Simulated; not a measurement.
# What other settings do to the phonons of Tl2PtC2 (built on the sites of a database entry of Na2PdC2)

Aim: a phonon run on Tl2PtC2 (built on the sites of a database entry of Na2PdC2) at the usual settings, then tests of other inputs against it.

Method: DFT PBEsol, scalar-relativistic, plane waves, PAW.

Report form: the programs' logs are mostly left out.

The structure was built from a prototype and need not be the compound's stable phase.

### Step 1. Set-up

It takes space group P-3m1 (No. 164, trigonal). The conventional cell has a = 4.907 Å, b = 4.907 Å, c = 5.210 Å, α = 90.00°, β = 90.00°, γ = 120.00°. Nearest to Tl lie 3 C at 2.98 Å and 3 Pt at 3.02 Å. Nearest to Pt lie 2 C at 1.97 Å and 6 Tl at 3.02 Å. Nearest to C lie 1 C at 1.27 Å and 1 Pt at 1.97 Å. Farther neighbours are not listed.

### Step 2. Modes at Γ

The cell comes from relaxations at this level that are not shown. The zone centre comes first: it holds the modes that light can see, as far as symmetry allows. No field response is asked, since the mesh shows no gap.

Input file input.yaml:

```yaml
crystal:
  lattice:
    - [4.9068469888, -3.3938e-06, 0.0]
    - [-2.4534205553, 4.2494558416, 0.0]
    - [0.0, 0.0, 5.2095241648]
  atoms:
    - { symbol: Tl, position: [0.3333333333, 0.6666666667, 0.7966088505] }
    - { symbol: Tl, position: [0.6666666667, 0.3333333333, 0.2033911495] }
    - { symbol: Pt, position: [0.0, 0.0, 0.0] }
    - { symbol: C, position: [0.0, 0.0, 0.6218403294] }
    - { symbol: C, position: [0.0, 0.0, 0.3781596706] }
kpoints:
  mp_grid: { grid: [10, 10, 6] }
hamiltonian:
  xc: pbesol
scf:
  occupations: { method: methfessel_paxton, width: 0.15 }
output:
  eigenvalues: true
phonons:
  method: dfpt
```

Command:

```console
dft run input.yaml --threads 8 --pin off --max-ram 14336MiB --backend cpu --events-out ev --progress --plain --runs-dir out
```

Run time: 50 s. Hardware: 8 threads of Arm Neoverse V2, shared host; peak memory 2.1 GiB; 6 min of CPU time.

This step gave:

| Quantity | Value |
| --- | --- |
| volume per atom | 21.73 Å³ |
| gap on the k-mesh | 0 eV |
| sum-rule residual before enforcement | 4.70e-5 eV/Å² |
| point group | -3m |
| highest optical mode at the zone centre (no LO-TO term) | 1817 cm⁻¹ |
| lowest optical zone-centre mode | 11.46 cm⁻¹ |

Patterns of degenerate modes are one choice out of their space. Modes at Γ, with each element's share of the kinetic energy:

| mode | frequency (cm⁻¹) | symmetry | Tl % | Pt % | C % |
| --- | --- | --- | --- | --- | --- |
| 1 | 0.0 | acoustic | 65 | 31 | 4 |
| 2 | 0.0 | acoustic | 65 | 31 | 4 |
| 3 | 0.0 | acoustic | 65 | 31 | 4 |
| 4 | 11.5 | A2u | 35 | 58 | 7 |
| 5 | 46.1 | A1g | 100 | 0 | 0 |
| 6 | 66.3 | Eg | 100 | 0 | 0 |
| 7 | 66.3 | Eg | 100 | 0 | 0 |
| 8 | 86.5 | Eu | 35 | 62 | 3 |
| 9 | 86.5 | Eu | 35 | 62 | 3 |
| 10 | 244.0 | Eu | 0 | 7 | 93 |
| 11 | 244.0 | Eu | 0 | 7 | 93 |
| 12 | 385.9 | Eg | 0 | 0 | 100 |
| 13 | 385.9 | Eg | 0 | 0 | 100 |
| 14 | 575.4 | A2u | 0 | 11 | 89 |
| 15 | 1816.5 | A1g | 0 | 0 | 100 |

Displacements in mode 5 (46.1 cm⁻¹), the largest set to 1:
```
Tl1  0.00  0.00  1.00
Tl2  0.00  0.00 -1.00
Pt3  0.00  0.00  0.00
C4   0.00  0.00 -0.01
C5   0.00  0.00  0.01
```

Displacements in mode 12 (385.9 cm⁻¹), the largest set to 1:
```
Tl1 -0.01  0.00  0.00
Tl2  0.01  0.00  0.00
Pt3  0.00  0.00  0.00
C4   1.00  0.00  0.00
C5  -1.00  0.00  0.00
```

Before it was imposed, the acoustic sum rule was missed by 4.7e-5 eV/Å². Small misses are needed for a sound result but don't prove that mesh and cutoff are converged. The lowest optical mode is real, 11.5 cm⁻¹.

### Step 3. Phonons on a q mesh

Stability and thermal properties need the whole zone. Linear response on a 2×2×2 q mesh gives force constants as far as a supercell of that size would.

input.yaml: that of step 2 with these lines changed.

```diff
@@ -21 +21,9 @@
   method: dfpt
+  qmesh: [2, 2, 2]
+  temperatures: { t_max: 1000, t_step: 50 }
+  qpath:
+    path:
+      - [[0.0, 0.0, 0.0], [0.5, 0.0, 0.0], [0.33333333, 0.33333333, 0.0], [0.0, 0.0, 0.0], [0.0, 0.0, 0.5], [0.5, 0.0, 0.5], [0.33333333, 0.33333333, 0.5], [0.0, 0.0, 0.5]]
+      - [[0.5, 0.0, 0.5], [0.5, 0.0, 0.0]]
+      - [[0.33333333, 0.33333333, 0.5], [0.33333333, 0.33333333, 0.0]]
+    npoints: 10
```

The job ended after 5 min (8 threads; peak memory 2.6 GiB; 38 min of CPU time).

Numbers from this step:

| Item | Value |
| --- | --- |
| sum-rule residual before enforcement | 4.15e-5 eV/Å² |
| lowest frequency on the path | -19.45 cm⁻¹ |
| highest frequency on the path or at a solved wavevector | 1817 cm⁻¹ |
| lowest mode on the q mesh (acoustic modes at Γ apart) | -16.84 cm⁻¹ |

Frequencies (cm⁻¹) solved at each irreducible wavevector; negative means imaginary. Frequencies by wavevector, by row:

| q in reciprocal lattice units | star | mode 1 | mode 2 | mode 3 | mode 4 | mode 13 | mode 14 | mode 15 |
| --- | --- | --- | --- | --- | --- | --- | --- | --- |
| 0 0 0 | 1 | 0 | 0 | 0 | 11.5 | 385.9 | 575.4 | 1816 |
| 0 0 -0.5 | 1 | 18.1 | 18.1 | 20.1 | 42.6 | 463.4 | 681.9 | 1809 |
| 0 -0.5 0 | 3 | -16.8 | 11.9 | 16.7 | 20.9 | 386.2 | 572.9 | 1811 |
| 0 -0.5 -0.5 | 3 | 8.1 | 19.8 | 32.6 | 40.4 | 466 | 681.1 | 1806 |

Symmetry leaves 4 wavevectors to solve. The lowest mode among them, the acoustic zeros apart, lies at q = (0, -0.5, 0) and is imaginary, 16.8i cm⁻¹, so the energy falls along it.

### Step 4. Test: looser force threshold

The change under test: looser force threshold. Small displacements give small forces, which a loose threshold can swamp. Against the base run the input also has finite displacements, to which this key belongs, in place of linear response, in the unit cell and a cap on SCF iterations.

input.yaml, the sections that differ from step 3:

```yaml
scf:
  occupations: { method: methfessel_paxton, width: 0.15 }
  max_iter: 80
phonons:
  method: fd
  supercell: [1, 1, 1]
  dr2_threshold: 0.0001
  amplitude: 0.002
# crystal, kpoints, hamiltonian, output: as in step 3
```

Wall time 18 s (8 threads); peak memory 0.85 GiB; 2.3 min of CPU time.

The run finished. A setting was moved off its sound value on purpose, so it serves as a test and not as the result.

The fault put into the input: a force threshold too loose for the displacement.

### Step 5. Test: listed wavevectors

The change under test: listed wavevectors. Wavevectors can be solved one by one, with no interpolation.

input.yaml: that of step 4 with these lines changed.

```diff
@@ -17,3 +17,2 @@
   occupations: { method: methfessel_paxton, width: 0.15 }
-  max_iter: 80
 output:
@@ -21,5 +20,3 @@
 phonons:
-  method: fd
-  supercell: [1, 1, 1]
-  dr2_threshold: 0.0001
-  amplitude: 0.002
+  method: dfpt
+  qpoints: [[0.5, 0, 0], [0.5, 0.5, 0], [0.25, 0, 0]]
```

Run time: 6.7 s. Hardware: 8 threads; peak memory 1.4 GiB.

The run ended with an error after its SCF cycle had converged; no result of it is taken.

The program's message: “the 10x10x6 k mesh cannot serve 1 of the 3 requested q, among them q = (0.25, 0, 0) of phonons.qpoints (the mesh's divisions times q: (2.5, 0, 0)), which it misses, and this state has partly filled ba …”

### Step 6. What came out

* highest optical mode at the zone centre (no LO-TO term), base: 1817 cm⁻¹
* lowest optical zone-centre mode, base: 11.5 cm⁻¹

With finite displacements and looser force threshold in place of linear response, the modes at Γ move by up to 52.0 cm⁻¹, and the result is not to be trusted. With listed wavevectors the run ended with an error. The base run itself has imaginary modes: it ran to its end, but the structure is not a minimum. With no gap, or one that is small against the smearing, the frequencies hang on the k mesh and the smearing, most of all near Kohn anomalies. An optical mode within 15 cm⁻¹ of zero is at the mercy of small errors in the force constants, and even its sign is uncertain. Spin-orbit coupling is left out, which can matter for the heavy elements here. The starting cell was built on a prototype and not taken from a measurement, so the phase need not exist. These are harmonic frequencies at zero temperature: anharmonic shifts, linewidths and thermal expansion are left out.

[Logs are printed without paths, hosts, clocks, repeated set-up lines and the standing remarks that a program may print on its own settings, such as how far it seeks lower states.]

[Hosts, paths, dates, database ids (printed as entryN), source tags and the programs' standing remarks are cut or masked in the printed files.]
